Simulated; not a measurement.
**One crystal, many levels of theory: InS (GaSe type monolayer)**

Wanted: a ladder of band gaps for InS (GaSe type monolayer), from density functionals to G0W0.

Calculated with an electronic-structure code; density functionals, hybrids and G0W0, plane waves, PAW.

### Step 1. The structure

The cell holds 4 atoms: 2 In and 2 S. Its edges and angles: a = 3.875 Å, b = 3.875 Å, c = 33.600 Å, α = 90.0°, β = 90.0°, γ = 120.0°. Vacuum lies along c.

The structure was relaxed with PBE-D3(BJ). In the band run's own cell and settings the largest force is 0.07 eV/Å. The runs that relaxed it are not among those shown. The Coulomb interaction is cut off across the vacuum.

The logs state that the PAW files were generated under PBE.

### Step 2. PBE on the 6×6×1 mesh

Levels along a band path and on the mesh show where this functional puts the band edges.

This step: DFT, PBE, plane waves, PAW; PAW set soft_1.

Contents of input.yaml:

```yaml
crystal:
  lattice:
    - [3.8746893249, 0.0, 0.0]
    - [-1.9373446625, 3.3555793872, 0.0]
    - [0.0, 0.0, 33.6]
  atoms:
    - { symbol: In, position: [0.3333333333, 0.6666666667, 0.5416468943] }
    - { symbol: In, position: [0.3333333333, 0.6666666667, 0.4583531057] }
    - { symbol: S, position: [0.6666666667, 0.3333333333, 0.5771881512] }
    - { symbol: S, position: [0.6666666667, 0.3333333333, 0.4228118488] }
  periodic: [true, true, false]
kpoints:
  mp_grid: { grid: [6, 6, 1] }
  band_path:
    path:
      - [0, 0, 0]
      - [0.5, 0, 0]
      - [0.3333333333333, 0.3333333333333, 0]
      - [0, 0, 0]
    npoints: 10
hamiltonian:
  xc: pbe
  pseudopotentials: { kind: paw, paw: { folder: soft_1 } }
scf:
  occupations: { method: fermi_dirac, width: 0.02 }
  n_extra_bands: 5
output:
  eigenvalues: true
  forces: true
  stress: true
  write_density: true
  write_potential: true
  elf: true
  volumetric_format: npy
```

Started as:

```console
$ dft run input.yaml --threads 8 --pin off --max-ram 17510MiB --backend cpu --events-out ev --progress --plain --runs-dir out
```

Numbers of over 12 decimals in the logs are rounded to 6 here.

The log of the run:

```text
scf.n_extra_bands = 5 over 19 filled bands (N_el = 38.0): the run solves 24 bands
Engine: dft, x86_64-unknown-linux-gnu
Pseudopotentials: kind: paw
Pseudopotential: In, paw, valence charge 13, recommended cutoff 420 eV (normal), soft_1/In.paw
Pseudopotential: S, paw, valence charge 6, recommended cutoff 420 eV (normal), soft_1/S.paw
Functional definition: PBE
  parameter kappa = 0.804
  parameter beta = 0.066725
  exchange = pbe_x(kappa = kappa, mu = beta*pi^2/3)
  correlation = pbe_c(beta = beta)
Crystal: 4 atoms, lattice volume = 436.861 Å³
Basis set: ecut = 420 eV, 8657 PW (Γ), exchange–correlation on 54×54×450 points (8 copies of the dense FFT grid, shifted against one another)
Bands: 24, of which v1, the nominal top of the filled ones, is band 19 counted from 1 (18 counted from 0)
Symmetry: 12 space group operations
Space group: P-6m2 (ITA 187), of the structure as read, at distance tolerance 7.6e-5 Å
k-points: 7 of 36 (time reversal used)
Non-local potential: In, projectors of the file, l = 0: 2, l = 1: 2, l = 2: 2, l = 3: 1
Non-local potential: S, projectors of the file, l = 0: 2, l = 1: 2, l = 2: 1
PAW form: soft (Blöchl's): semilocal exchange-correlation on the pseudo side does not see the compensation charge
PAW one-centre angular grid: In, 590 points (default); XC on 64 Gauss nodes
PAW one-centre angular grid: S, 110 points (default); XC on 64 Gauss nodes
Initial density: superposition of atomic densities (neutral atoms: chi_scale 0, normalization atom)
Initial wavefunctions: pseudopotential atomic-orbital guess
Functional: x = pbe(κ = 0.804, μ = 0.219515), c = pbe(β = 0.066725)
SCF iter   1: F=—  HF=-13002.891366 eV  |F-HF|=—  |Δ(HF+E_count)|=         —  Δρ=1.90e-2  dr2=3.37e0  ethr=3.10e-3  ⟨swp⟩=17.7  Hψ=1475  notcnv=0
preconditioner: auto → Resta (q_TF=auto, 1.816 Å⁻¹)  ε∞=1.7  [insulator: Δε(μ)=2.037 eV  Ē_g=13.421 eV  σ=0.020 eV  W_gap=1.00  n_scr=18 (ndim 8)  ℏωp=11.0 eV  f_vac=0.729  D(μ)=0.00/eV (n_scr^D=0)  ε∞_Penn≈1.7  vacuum switching on, ρ_ref=1.3e-2 e/Å³]
SCF iter   2: F=—  HF=-13002.231944 eV  |F-HF|=—  |Δ(HF+E_count)|=   6.59e-1  Δρ=1.01e-2  dr2=1.08e0  ethr=3.10e-3  ⟨swp⟩=5.0  Hψ=503  notcnv=0  defer=7
SCF iter   3: F=—  HF=-13002.077144 eV  |F-HF|=—  |Δ(HF+E_count)|=   1.55e-1  Δρ=5.15e-3  dr2=1.36e-1  ethr=2.84e-3  ⟨swp⟩=4.4  Hψ=382  notcnv=0  defer=7
SCF iter   4: F=—  HF=-13002.065563 eV  |F-HF|=—  |Δ(HF+E_count)|=   1.16e-2  Δρ=1.99e-3  dr2=1.39e-2  ethr=3.57e-4  ⟨swp⟩=3.7  Hψ=379  notcnv=0  defer=7
SCF iter   5: F=—  HF=-13002.066367 eV  |F-HF|=—  |Δ(HF+E_count)|=   8.04e-4  Δρ=2.80e-4  dr2=3.56e-4  ethr=3.65e-5  ⟨swp⟩=2.9  Hψ=298  notcnv=0  defer=7
SCF iter   6: F=—  HF=-13002.066534 eV  |F-HF|=—  |Δ(HF+E_count)|=   1.67e-4  Δρ=5.66e-5  dr2=1.78e-5  ethr=9.38e-7  ⟨swp⟩=3.3  Hψ=414  notcnv=0  defer=7
SCF iter   7: F=—  HF=-13002.066534 eV  |F-HF|=—  |Δ(HF+E_count)|=   7.33e-8  Δρ=1.13e-5  dr2=1.20e-6  ethr=4.69e-8  ⟨swp⟩=3.1  Hψ=359  notcnv=0  defer=6
SCF iter   8: F=-13002.066535 eV  HF=-13002.066535 eV  |F-HF|=1.20e-8  |Δ(HF+E_count)|=   8.56e-7  Δρ=2.90e-6  dr2=4.24e-8  ethr=2.63e-10  ⟨swp⟩=23.0  Hψ=2213  notcnv=0
SCF 1 converged in 8 iterations: F = -13002.066535 eV  dr2 = 4.24e-8
[...]
NSCF: frozen V_eff on 31 k-points
SCF converged after 8 iterations
Free energy (F): -13002.066535 eV
Harris-Foulkes:  -13002.066535 eV  (|F-HF|=1.20e-8)
Internal energy: -13002.066535 eV  (E = F + TS)
E sigma→0 (E₀):  -13002.066535 eV
Fermi energy:    -5.460655 eV
--- Per-component energies (eV) ---
  E_band       = -596.263138
  E_kinetic    = 646.663196
  E_local      = -64767.058623  (includes V_loc(G=0)·N_el)
  E_nonlocal   = 723.579212
  E_hartree    = 31858.875396
  E_xc         = -462.026374
  E_vxc        = -341.957651  (∫ρ·V_xc dr)
  E_paw        = -9636.849215  (= ΣΔE_a)
  E_vpaw       = -575.259564  (= ΣTr[D̂ρ^β])
  E_aug_tail   = 0.000293  (compensation charges beyond the density's cutoff)
  E_ewald      = 28634.749579
  E_smearing   = -0.000000  (= −TS)
  E_closure    = 0.000000  (closes the sum)
  Σ components = -13002.066535   (vs F -13002.066535, Δ=0.00e0)
--- Forces (eV/Å), atoms counted from 1 ---
  atom   1  In    -0.00000000    -0.00000000     0.06020422
  atom   2  In    -0.00000000    -0.00000000    -0.06020422
  atom   3  S      0.00000000     0.00000000     0.06728910
  atom   4  S      0.00000000     0.00000000    -0.06728910
  max |Σ_I F_I| component: 3.24e-17 eV/Å
--- 2D stress c σ (N/m, compression-positive) ---
        1.123916       0.000000       0.000000
        0.000000       1.123916       0.000000
        0.000000       0.000000       0.000000
  P = ½ c Tr σ = 1.1239 N/m
--- Band table (eV; the first three rows and the last of 7) ---
  k-point 0: bands = [... 15 lower, -7.1194, -7.0579, -7.0579, -6.4926, -4.5501, -3.1141, -0.7843, -0.7843, ... 1 higher]
  k-point 1: bands = [... 15 lower, -7.9813, -7.4052, -7.3134, -6.4074, -3.7010, -2.4524, -1.6392, -0.6910, ... 1 higher]
  k-point 2: bands = [... 15 lower, -8.1856, -7.9009, -7.7603, -6.6648, -3.6524, -3.4159, -1.6145, -1.1933, ... 1 higher]
  k-point 6: bands = [... 15 lower, -9.3508, -8.1884, -7.7792, -7.2946, -3.6757, -2.8666, -2.1400, -1.0937, ... 1 higher]
```

The job ended after 2.2 s (8 threads of INTEL XEON PLATINUM 8581C at 2.10GHz (Emerald Rapids), shared host; peak memory 0.96 GiB).

The column dr2 measures how far the density is from self-consistency, as an energy; F and HF (Harris–Foulkes) agree once it is small.

Numbers from this step:

```
filled bands                    : 19
gap                             : 1.854 eV
valence top at                  : k = (0.100, 0.100, 0.000)
conduction bottom at            : Γ
least direct gap                : 1.942 eV
cell height                     : 33.60 Å
thickness between outer atoms   : 5.187 Å
ionisation potential (top face) : 6.404 eV
electron affinity (top face)    : 4.550 eV
```

Over mesh and path the gap is 1.854 eV, from k = (0.100, 0.100, 0.000) to k = Γ. The least direct gap found is 1.942 eV, at k = Γ. On the 6×6×1 mesh alone the same run gives 1.857 eV, so that mesh misses an edge of PBE: 1.857 − 1.854 = +0.003 eV.

### Step 3. PBE+SOC on the 6×6×1 mesh

This run has two-component orbitals with spin-orbit coupling.

This step: DFT, PBE with spin-orbit coupling, plane waves, PAW; PAW set soft_1.

Contents of input.yaml:

```yaml
crystal:
  lattice:
    - [3.8746893249, 0.0, 0.0]
    - [-1.9373446625, 3.3555793872, 0.0]
    - [0.0, 0.0, 33.6]
  atoms:
    - { symbol: In, position: [0.3333333333, 0.6666666667, 0.5416468943] }
    - { symbol: In, position: [0.3333333333, 0.6666666667, 0.4583531057] }
    - { symbol: S, position: [0.6666666667, 0.3333333333, 0.5771881512] }
    - { symbol: S, position: [0.6666666667, 0.3333333333, 0.4228118488] }
  periodic: [true, true, false]
kpoints:
  mp_grid: { grid: [6, 6, 1] }
  band_path:
    path:
      - [0.0, 0.0, 0.0]
      - [0.5, 0.0, 0.0]
      - [0.3333333333, 0.3333333333, 0.0]
      - [0.1, 0.1, 0.0]
    npoints: 1
hamiltonian:
  xc: pbe
  pseudopotentials: { kind: paw_fr, paw: { folder: soft_1 } }
scf:
  occupations: { method: fixed }
  n_extra_bands: 10
magnetization:
  noncollinear: true
  spin_orbit: true
output:
  eigenvalues: true
  forces: true
  stress: true
```

The log of the run:

```text
[...]
non-collinear run that drives no moment, with spin-orbit: no starting moment large enough to seed its density (crystal.atoms[].spin), no starting occupations that ask for one, no magnetisation constraint and no magnetic field, so the semilocal B_xc is pinned to zero
Crystal: 4 atoms, lattice volume = 436.861 Å³
Basis set: ecut = 420 eV, 8657 PW (Γ), exchange–correlation on 54×54×450 points (8 copies of the dense FFT grid, shifted against one another)
Bands: 48, of which v1, the nominal top of the filled ones, is band 38 counted from 1 (37 counted from 0)
Symmetry: 12 space group operations + 12 with time reversal
[...]
k-points: 7 of 36 (time reversal used)
Projection manifold: j_resolved (fully-relativistic pseudo-atomic orbitals)
[...]
atom   1  In    -0.00000000    -0.00000000     0.05619729
  atom   2  In    -0.00000000    -0.00000000    -0.05619729
  atom   3  S      0.00000000     0.00000000     0.06084544
  atom   4  S      0.00000000     0.00000000    -0.06084544
  max |Σ_I F_I| component: 3.70e-17 eV/Å
--- 2D stress c σ (N/m, compression-positive) ---
        1.078569       0.000000       0.000000
        0.000000       1.078569       0.000000
        0.000000       0.000000       0.000000
  P = ½ c Tr σ = 1.0786 N/m
--- Band table (eV; the first three rows and the last of 7) ---
  k-point 0: bands = [... 34 lower, -7.0197, -7.0197, -6.4863, -6.4863, -4.5462, -4.5462, -3.1237, -3.1237, ... 6 higher]
  k-point 1: bands = [... 34 lower, -7.3140, -7.3140, -6.4049, -6.4049, -3.6968, -3.6968, -2.4646, -2.4646, ... 6 higher]
  k-point 2: bands = [... 34 lower, -7.7612, -7.7612, -6.6627, -6.6627, -3.6529, -3.6529, -3.4109, -3.4109, ... 6 higher]
  k-point 6: bands = [... 34 lower, -7.8019, -7.7608, -7.3022, -7.2829, -3.7105, -3.6323, -2.8767, -2.8465, ... 6 higher]
  ° read free of the cell's end (the report's vacuum.weakly_bound_levels)
[key lines of the parts left out:]
SCF converged after 9 iterations
Magnetization: |M| = 0.0000 μB,  M = (+0.0000, +0.0000, +0.0000) μB
Free energy (F): -13005.914398 eV
Fermi energy:    -6.404869 eV
```

Wall time 6.1 s (8 threads); peak memory 2.4 GiB; 43 s of CPU time.

Numbers from this step:

| Quantity | Value |
| --- | --- |
| gap | 1.854 eV |
| valence top at | k = (0.100, 0.100, 0.000) |
| conduction bottom at | Γ |
| least direct gap | 1.940 eV |
| cell height | 33.60 Å |
| thickness between outer atoms | 5.187 Å |
| ionisation potential (top face) | 6.400 eV |
| electron affinity (top face) | 4.546 eV |

Over mesh and listed points the gap is 1.854 eV, from k = (0.100, 0.100, 0.000) to k = Γ. The least direct gap found is 1.940 eV, at k = Γ. On the 6×6×1 mesh alone the same run gives 1.859 eV, so that mesh misses an edge of PBE+SOC: 1.859 − 1.854 = +0.005 eV. PBE+SOC against PBE: 1.854 − 1.854 = +0.000 eV, with the same mesh, set of files (read in its fully relativistic form for the spin-orbit run) and cutoff, and both edges at the same k points. The spin-orbit run sees mesh and listed points alone, so its gap is an upper bound: the coupling can move an edge off these points, the more so as this crystal has no centre of inversion, and the change over the zone, its sign included where it is small, is not known.

### Step 4. HSE06 on the 3×3×1 mesh

HSE06 mixes in a quarter of exact exchange at short range.

This step: DFT, HSE06, plane waves, PAW; PAW set soft_1.

Edit input.yaml of step 3 so:

```diff
@@ -12,3 +12,3 @@
 kpoints:
-  mp_grid: { grid: [6, 6, 1] }
+  mp_grid: { grid: [3, 3, 1] }
   band_path:
@@ -21,13 +21,12 @@
 hamiltonian:
-  xc: pbe
-  pseudopotentials: { kind: paw_fr, paw: { folder: soft_1 } }
+  xc: hse06
+  pseudopotentials: { kind: paw, paw: { folder: soft_1 } }
 scf:
   occupations: { method: fixed }
-  n_extra_bands: 10
-magnetization:
-  noncollinear: true
-  spin_orbit: true
+  n_extra_bands: 5
 output:
   eigenvalues: true
-  forces: true
-  stress: true
+  write_density: true
+  write_potential: true
+  elf: true
+  volumetric_format: npy
```

The log of the run:

```text
[...]
exact exchange: scf.exx.singularity resolves to wigner_seitz, which cuts the screened interaction at the faces of the exchange supercell's Wigner-Seitz cell, so that each pair interacts once, at the shortest of its separations (the periodic images that this leaves out come, for a point-like exchange hole, to about 0.001 eV on a filled level). The cut falls within the interaction's reach, and what an exchange supercel [...]
[...]
Internal energy: -13010.894091 eV  (E = F + TS)
E sigma→0 (E₀):  -13010.894091 eV
Fermi energy:    -7.004368 eV
[...]
--- Band table (eV) ---
  k-point 0: bands = [... 15 lower, -7.7803, -7.7133, -7.7133, -7.0044, -4.2038, -2.7307, -0.3376, -0.3376, ... 1 higher]
  k-point 1: bands = [... 15 lower, -8.9508, -8.6279, -8.4794, -7.2205, -3.4524, -3.0003, -1.2659, -0.7927, ... 1 higher]
  k-point 2: bands = [... 15 lower, -10.1834, -8.9774, -8.5330, -7.8734, -3.5600, -2.4116, -1.8884, -0.7073, ... 1 higher]
  the weakly bound empty levels are not read free of the cell's end (exact_exchange)
[key lines of the parts left out:]
Free energy (F): -13010.894091 eV
```

It took 15 s on 8 threads; peak memory 1.1 GiB.

Numbers from this step:

```yaml
gap: 2.731 eV
valence_top_at: k = (0.100, 0.100, 0.000)
conduction_bottom_at: Γ
least_direct_gap: 2.801 eV
ionisation_potential_top_face: 6.934 eV
electron_affinity_top_face: 4.204 eV
exact_exchange_fraction: 0.25
```

Over mesh and listed points the gap is 2.731 eV, from k = (0.100, 0.100, 0.000) to k = Γ. The least direct gap found is 2.801 eV, at k = Γ. On the 3×3×1 mesh alone the same run gives 2.801 eV, so that mesh misses an edge of HSE06: 2.801 − 2.731 = +0.070 eV. HSE06 against PBE: 2.731 − 1.854 = +0.877 eV. The runs also differ in mesh (6×6×1 and 3×3×1), so how much of this comes from the functional alone is not known. The program's warnings for this run: xc potential rough in thin density.

[end of part 1 of 2]

[Paths, hosts, dates, memory and timing lines, banners, echoed tables and standing remarks are left out of the program output.]

[Logs are printed without paths, hosts, clocks, repeated set-up lines and the standing remarks that a program may print on its own settings, such as how far it seeks lower states.]

[Runs of the session that timed out or met a known fault of the program may be left out.]

[Cells called generated may have been cut or substituted from an entry of the Crystallography Open Database or the Materials Project.]

[Hosts, paths, dates, database ids (printed as entryN), source tags and the programs' standing remarks are cut or masked in the printed files.]
